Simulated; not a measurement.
# CdH2Se2 (built on the sites of a database entry of CdH2O2), mode at q = (0, 0.333, 0) of 113.8i cm⁻¹, pattern of space group no. 2: energy from the parent against largest atomic shift, fitted and tested on a withheld row

System: CdH2Se2 (built on the sites of a database entry of CdH2O2), mode at q = (0, 0.333, 0) of 113.8i cm⁻¹, pattern of space group no. 2, 3 Cd, 6 H and 6 Se in the cell. Cell as run: a = 4.323, b = 5.900, c = 11.438 Å, angles 90.0, 100.9, 90.0°, 15 atoms. From the study “What CdH2Se2 (built on the sites of a database entry of CdH2O2) distorts into”.

Method: DFT PBEsol, scalar-relativistic, plane waves, PAW. Settings shared by all rows: cutoff 420 eV. How so shallow a well moves with the k mesh was not tested. Each path keeps the symmetry of its pattern, so a lower phase may lie along a pattern not tried. The starting cell was built on a prototype and not taken from a measurement, so the phase need not exist.

Results; the value marked ? is withheld:

```tsv
largest atomic shift (Å)	energy from the parent (meV/atom)
0	0.00
0.04	-0.01
0.08	-0.05
0.14	-0.12
0.22	?
0.32	0.65
0.45	4.00
0.6	13.53
```

Fit the rows given and predict the energy from the parent at largest atomic shift = 0.22 Å.

**Law.** Measured from the parent, where it is zero, the energy is expanded in even powers of the amplitude, as for a mode whose two signs are alike. In symbols, E = c2 u² + c4 u⁴ + c6 u⁶, with energy from the parent in meV/atom.

**Fit.** Least squares on 6 rows gives c2 = -9.06, c4 = 158.661 and c6 = -80.8233.

```tsv
largest atomic shift (Å)	computed	fit	computed − fit
0.04	-0.01	-0.014	0.004
0.08	-0.05	-0.052	0.002
0.14	-0.12	-0.117	-0.003
0.32	0.65	0.649	0.001
0.45	4.00	4.000	0.000
0.6	13.53	13.530	0.000
```

The quadratic term is negative, so the parent is unstable along this mode; the fit's minimum lies at u = 0.171 Å, 0.131 meV/atom down.

**Prediction.** At largest atomic shift = 0.22 Å the law predicts -0.076 meV/atom. The computed value is -0.08 meV/atom, within one unit of its last digit of the prediction. The row lies between fitted rows, so this is an interpolation. The miss is of the size of the rounding of the printed values.

Wall times in the study that this comes from, which may hold more runs than are used here (PBEsol, CdH2Se2, cutoff 420 eV), all on 8 threads of AMD EPYC 9R45 (Zen 5), shared host:

| run | atoms | k-mesh | q-mesh | runs | wall time |
| --- | --- | --- | --- | --- | --- |
| SCF | 5 | 6×6×4 | – | 1 | 0.33 s |
| cell relaxation | 5 | 6×6×4 | – | 3 | 1.2 to 2 s each |
| DFPT phonons and Raman tensors | 5 | 6×6×4 | – | 1 | 2.1 min |
| DFPT phonons | 5 | 6×6×4 | 3×3×2 | 1 | 69 s |
| SCF | 15 | 4×6×6 | – | 7 | 2 to 3.3 s each |
| cell relaxation | 15 | 4×6×6 | – | 1 | 39 s |
| SCF | 15 | 6×4×6 | – | 8 | 3 to 6.5 s each |

[Logs are printed without paths, hosts, clocks, repeated set-up lines and the standing remarks that a program may print on its own settings, such as how far it seeks lower states.]

[Hosts, paths, dates, database ids (printed as entryN), source tags and the programs' standing remarks are cut or masked in the printed files.]
